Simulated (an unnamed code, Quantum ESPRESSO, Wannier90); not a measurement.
# Ballistic channels from Wannier functions: zigzag Mg chain, bond 3.00 Å, width 0.8 Å, part 2 of 5

How many channels does the wire offer, and does a small Wannier basis get them right? The wire: zigzag Mg chain, bond 3.00 Å, width 0.8 Å.

Quantum ESPRESSO 7.5 and Wannier90 3.1.0; plane-wave DFT, LDA, GBRV ultrasoft pseudopotentials; cross-check by the unnamed code with PAW datasets.

So far. Step 2 (Self-consistent run): The run needed 8 iterations to bring the estimated error under 1e-07 Ry; the largest force on any atom, held or free, is 0.05 eV/Å.

## (4) Neighbour list from wannier90 -pp

Level of this step: maximally localised Wannier functions and ballistic conductance; plane-wave DFT, LDA, GBRV ultrasoft pseudopotentials (Wannier90).

The .win file sets projections and windows: states in the frozen window are kept exactly, the outer window gives room to disentangle.

wan.win

```
num_wann = 8
num_bands = 24
num_iter = 200
num_print_cycles = 20
conv_tol = 1e-8
conv_window = 5
guiding_centres = true
dis_num_iter = 1500
dis_conv_tol = 1e-8
dis_win_min = -12.6311
dis_win_max = 7.3689
dis_froz_max = -0.1311
search_shells = 120
fermi_energy = -1.6311

transport = true
transport_mode = bulk
one_dim_axis = z
dist_cutoff = 17.25
dist_cutoff_mode = one_dim
tran_win_min = -4.0
tran_win_max = 2.0
tran_energy_step = 0.02

bands_plot = true
bands_num_points = 96
begin kpoint_path
G 0.0 0.0 0.0 Z 0.0 0.0 0.5
end kpoint_path

begin projections
Mg:s;p
end projections

begin unit_cell_cart
ang
  9.0000000000 0.0000000000 0.0000000000
  0.0000000000 8.0000000000 0.0000000000
  0.0000000000 0.0000000000 5.7827329179
end unit_cell_cart

begin atoms_frac
  Mg -0.0444444444 0.0000000000 0.0000000000
  Mg 0.0444444444 0.0000000000 0.5000000000
end atoms_frac

mp_grid = 1 1 6
begin kpoints
  0.0 0.0 0.0000000000
  0.0 0.0 0.1666666667
  0.0 0.0 0.3333333333
  0.0 0.0 0.5000000000
  0.0 0.0 0.6666666667
  0.0 0.0 0.8333333333
end kpoints
```

Command:

```
$ OMP_NUM_THREADS=1 wannier90.x -pp wan > wan.pp.log
```

What it wrote:

```text
+---------------------------------------------------+
             |                                                   |
             |                   WANNIER90                       |
             |                                                   |
             +---------------------------------------------------+
             |                                                   |
             |        Welcome to the Maximally-Localized         |
             |        Generalized Wannier Functions code         |
             |                             |
             |                                                   |
             |                                                   |
             |  Wannier90 Developer Group:                       |
             |    Giovanni Pizzi    (EPFL)                       |
             |    Valerio Vitale    (Cambridge)                  |
             |    David Vanderbilt  (Rutgers University)         |
             |    Nicola Marzari    (EPFL)                       |
             |    Ivo Souza         (Universidad del Pais Vasco) |
             |    Arash A. Mostofi  (Imperial College London)    |
             |    Jonathan R. Yates (University of Oxford)       |
             |                                                   |
             |  For the full list of Wannier90 3.x authors,      |
             |  please check the code documentation and the      |
             |  README on the GitHub page of the code            |
             |                                                   |
             |                                                   |
             |  Please cite                                      |
             |                                                   |
             |  [ref] "Wannier90 as a community code:            |
             |        new features and applications",            |
             |        G. Pizzi et al., J. Phys. Cond. Matt. 32,  |
             |        165902 (2020).                             |
             |            |
             |                                                   |
             |  in any publications arising from the use of      |
             |  this code. For the method please cite            |
             |                                                   |
             |  [ref] "Maximally Localized Generalised Wannier   |
             |         Functions for Composite Energy Bands"     |
             |         N. Marzari and D. Vanderbilt              |
             |         Phys. Rev. B 56 12847 (1997)              |
             |                                                   |
             |  [ref] "Maximally Localized Wannier Functions     |
             |         for Entangled Energy Bands"               |
             |         I. Souza, N. Marzari and D. Vanderbilt    |
             |         Phys. Rev. B 65 035109 (2001)             |
             |                                                   |
             |                                                   |
             | Copyright (c) 1996-2020                           |
             |        The Wannier90 Developer Group and          |
             |        individual contributors                    |
             |                                                   |
             |      Release: 3.1.0        5th March    2020      |
             |                                                   |
             | This program is free software; you can            |
             | redistribute it and/or modify it under the terms  |
             | of the GNU General Public License as published by |
             | the Free Software Foundation; either version 2 of |
             | the License, or (at your option) any later version|
             |                                                   |
             | This program is distributed in the hope that it   |
             | will be useful, but WITHOUT ANY WARRANTY; without |
             | even the implied warranty of MERCHANTABILITY or   |
             | FITNESS FOR A PARTICULAR PURPOSE. See the GNU     |
             | General Public License for more details.          |
             |                                                   |
             | You should have received a copy of the GNU General|
             | Public License along with this program; if not,   |
             | write to the Free Software Foundation, Inc.,      |
             | 675 Mass Ave, Cambridge, MA 02139, USA.           |
             |                                                   |
             +---------------------------------------------------+
[date or host left out]
             +---------------------------------------------------+

 ******************************************************************************
 * -> Using CODATA 2006 constant values                                       *
 *    (                      *
 * -> Using Bohr value from CODATA                                            *
 ******************************************************************************

 Running in serial (with parallel executable)

                                    ------
                                    SYSTEM
                                    ------

                              Lattice Vectors (Ang)
                    a_1     9.000000   0.000000   0.000000
                    a_2     0.000000   8.000000   0.000000
                    a_3     0.000000   0.000000   5.782733

                   Unit Cell Volume:     416.35677  (Ang^3)

                        Reciprocal-Space Vectors (Ang^-1)
                    b_1     0.698132   0.000000   0.000000
                    b_2     0.000000   0.785398   0.000000
                    b_3     0.000000   0.000000   1.086543

 *----------------------------------------------------------------------------*
 |   Site       Fractional Coordinate          Cartesian Coordinate (Ang)     |
 +----------------------------------------------------------------------------+
 | Mg   1  -0.04444   0.00000   0.00000   |   -0.40000   0.00000   0.00000    |
 | Mg   2   0.04444   0.00000   0.50000   |    0.40000   0.00000   2.89137    |
 *----------------------------------------------------------------------------*
                                ------------
                                K-POINT GRID
                                ------------

             Grid size =  1 x  1 x  6      Total points =    6

 *---------------------------------- MAIN ------------------------------------*
 |  Number of Wannier Functions               :                 8             |
[...]
|  Use phases for initial projections        :                 F             |
 |  Iterations before starting guiding centres:                 0             |
 |  Iterations between using guiding centres  :                 1             |
 *----------------------------------------------------------------------------*
 *------------------------------- DISENTANGLE --------------------------------*
 |  Using band disentanglement                :                 T             |
 |  Total number of iterations                :              1500             |
 |  Mixing ratio                              :             0.500             |
 |  Convergence tolerence                     :         1.000E-08             |
 |  Convergence window                        :                 3             |
 *----------------------------------------------------------------------------*
 *-------------------------------- PLOTTING ----------------------------------*
 |  Plotting interpolated bandstructure       :                 T             |
 |   Number of K-path sections                :                 1             |
 |   Divisions along first K-path section     :                96             |
 |   Output format                            :           gnuplot             |
 |   Output mode                              :               s-k             |
 *----------------------------------------------------------------------------*
 |   K-space path sections:                                                   |
 |    From: G       0.000  0.000  0.000     To: Z       0.000  0.000  0.500   |
 *----------------------------------------------------------------------------*
 *------------------------------- TRANSPORT ----------------------------------*
 |  Transport mode                            :              bulk             |
 |   Hamiltonian from external files          :                 F             |
 |   System extended in                       :                 z             |
 |   Centre of the unit cell to which WF are translated (fract. coords):      |
 |                                       0.000000,    0.000000,    0.000000   |
 |  Fermi energy (eV)                         :            -1.631             |
 *----------------------------------------------------------------------------*

 *---------------------------------- K-MESH ----------------------------------*
 +----------------------------------------------------------------------------+
 |                    Distance to Nearest-Neighbour Shells                    |
 |                    ------------------------------------                    |
 |          Shell             Distance (Ang^-1)          Multiplicity         |
 |          -----             -----------------          ------------         |
 |             1                   0.181090                      2            |
 |             2                   0.362181                      2            |
 |             3                   0.543271                      2            |
 |             4                   0.698132                      2            |
 |             5                   0.721236                      4            |
 |             6                   0.724362                      2            |
 |             7                   0.785398                      2            |
 |             8                   0.786488                      4            |
 |             9                   0.806005                      4            |
 |            10                   0.864885                      4            |
 |            11                   0.884608                      4            |
 |            12                   0.905452                      2            |
 |            13                   0.954984                      4            |
 |            14                   1.006026                      4            |
 |            15                   1.050827                      4            |
 |            16                   1.066317                      8            |
[...]
|           113                   2.368772                      8            |
 |           114                   2.383868                      4            |
 |           115                   2.397243                      4            |
 |           116                   2.413128                      8            |
 |           117                   2.413822                      8            |
 |           118                   2.417804                      8            |
 |           119                   2.418015                      4            |
 |           120                   2.432611                      4            |
 +----------------------------------------------------------------------------+
 | The b-vectors are chosen automatically                                     |
 | SVD found small singular value, Rejecting this shell and trying the next   |
 | The following shells are used:   1,  4,  7                                 |
 +----------------------------------------------------------------------------+
 |                        Shell   # Nearest-Neighbours                        |
 |                        -----   --------------------                        |
 |                          1               2                                 |
 |                          4               2                                 |
 |                          7               2                                 |
 +----------------------------------------------------------------------------+
 | Completeness relation is fully satisfied [Eq. (B1), PRB 56, 12847 (1997)]  |
 +----------------------------------------------------------------------------+
 |                  b_k Vectors (Ang^-1) and Weights (Ang^2)                  |
 |                  ----------------------------------------                  |
 |            No.         b_k(x)      b_k(y)      b_k(z)        w_b           |
 |            ---        --------------------------------     --------        |
 |             1         0.000000    0.000000    0.181090    15.246812        |
 |             2         0.000000    0.000000   -0.181090    15.246812        |
 |             3         0.698132    0.000000    0.000000     1.025877        |
 |             4        -0.698132    0.000000    0.000000     1.025877        |
 |             5         0.000000    0.785398    0.000000     0.810569        |
 |             6         0.000000   -0.785398    0.000000     0.810569        |
 +----------------------------------------------------------------------------+
 |                           b_k Directions (Ang^-1)                          |
 |                           -----------------------                          |
 |            No.           x           y           z                         |
 |            ---        --------------------------------                     |
 |             1         0.000000    0.000000    0.181090                     |
 |             2         0.698132    0.000000    0.000000                     |
 |             3         0.000000    0.785398    0.000000                     |
 +----------------------------------------------------------------------------+

 *============================================================================*

 Starting a new Wannier90 calculation ...

 Exiting... wan.nnkp written.
```

It took 1 MPI rank of Arm Neoverse N1, shared host.

## (5) Overlaps and projections

pw2wannier90.x computes the overlaps between neighbouring k-points and the projections.

wan.p2w.in

```
&inputpp
  prefix = 'nscf'
  outdir = './out'
  seedname = 'wan'
  write_mmn = .true.
  write_amn = .true.
  write_unk = .false.
/
```

Command:

```
$ OMP_NUM_THREADS=1 mpirun -n 2 pw2wannier90.x -in wan.p2w.in > wan.p2w.out
```

What it wrote:

```text
[banner, memory and clock lines left out]
Program PW2WANNIER v.7.5 starts

          URL

     Reading nscf_save data

     ./out/nscf.save/

     IMPORTANT: XC functional enforced from input :
     Exchange-correlation= PZ
                           (   1   1   0   0   0   0   0)
     Any further DFT definition will be discarded
     Please, verify this is what you really want

     negative rho (up, down):  5.930E-06 0.000E+00
     Reading collected, re-writing distributed wavefunctions

      Spin CASE ( default = unpolarized )

  Wannier mode is: standalone

  -----------------
  *** Reading nnkp
  -----------------

  Checking info from wannier.nnkp file

  - Real lattice is ok
  - Reciprocal lattice is ok
  - K-points are ok
  - Number of wannier functions is ok (  8)
  - All guiding functions are given

  Projections:
   -0.044440    0.000000    0.000000  0  1  1    1.000000
   -0.044440    0.000000    0.000000  1  1  1    1.000000
   -0.044440    0.000000    0.000000  1  2  1    1.000000
   -0.044440    0.000000    0.000000  1  3  1    1.000000
    0.044440    0.000000    0.321263  0  1  1    1.000000
    0.044440    0.000000    0.321263  1  1  1    1.000000
    0.044440    0.000000    0.321263  1  2  1    1.000000
    0.044440    0.000000    0.321263  1  3  1    1.000000

  Reading data about k-point neighbours

  All neighbours are found

  Opening pp-files

  *** Compute  A projections

  Number of local k points =        6
       1       2       3       4       5       6
  AMN calculated

  ---------------
  *** Compute  M
  ---------------

  Number of local k points =        6
       1       2       3       4       5       6
  MMN calculated

  *** Orbital terms are not computed

  *** SHC terms are not computed

  ----------------
  *** Write bands
  ----------------

  *** Plot info is not printed

  *** Parity info is not printed

  ------------
  *** Stop pp
  ------------

     Internal routines:
```

Hardware: 2 MPI ranks.

(Continued in part 3 of 5.)

[Logs are printed without paths, hosts, clocks, repeated set-up lines and the standing remarks that a program may print on its own settings, such as how far it seeks lower states.]

[Hosts, paths, dates, database ids (printed as entryN), source tags and the programs' standing remarks are cut or masked in the printed files.]

[Maps of the electrostatic potential energy from the unnamed code leave out the sawtooth potential of an applied field or a dipole correction, so their vacuum need not be flat; planar profiles and work functions include it.]
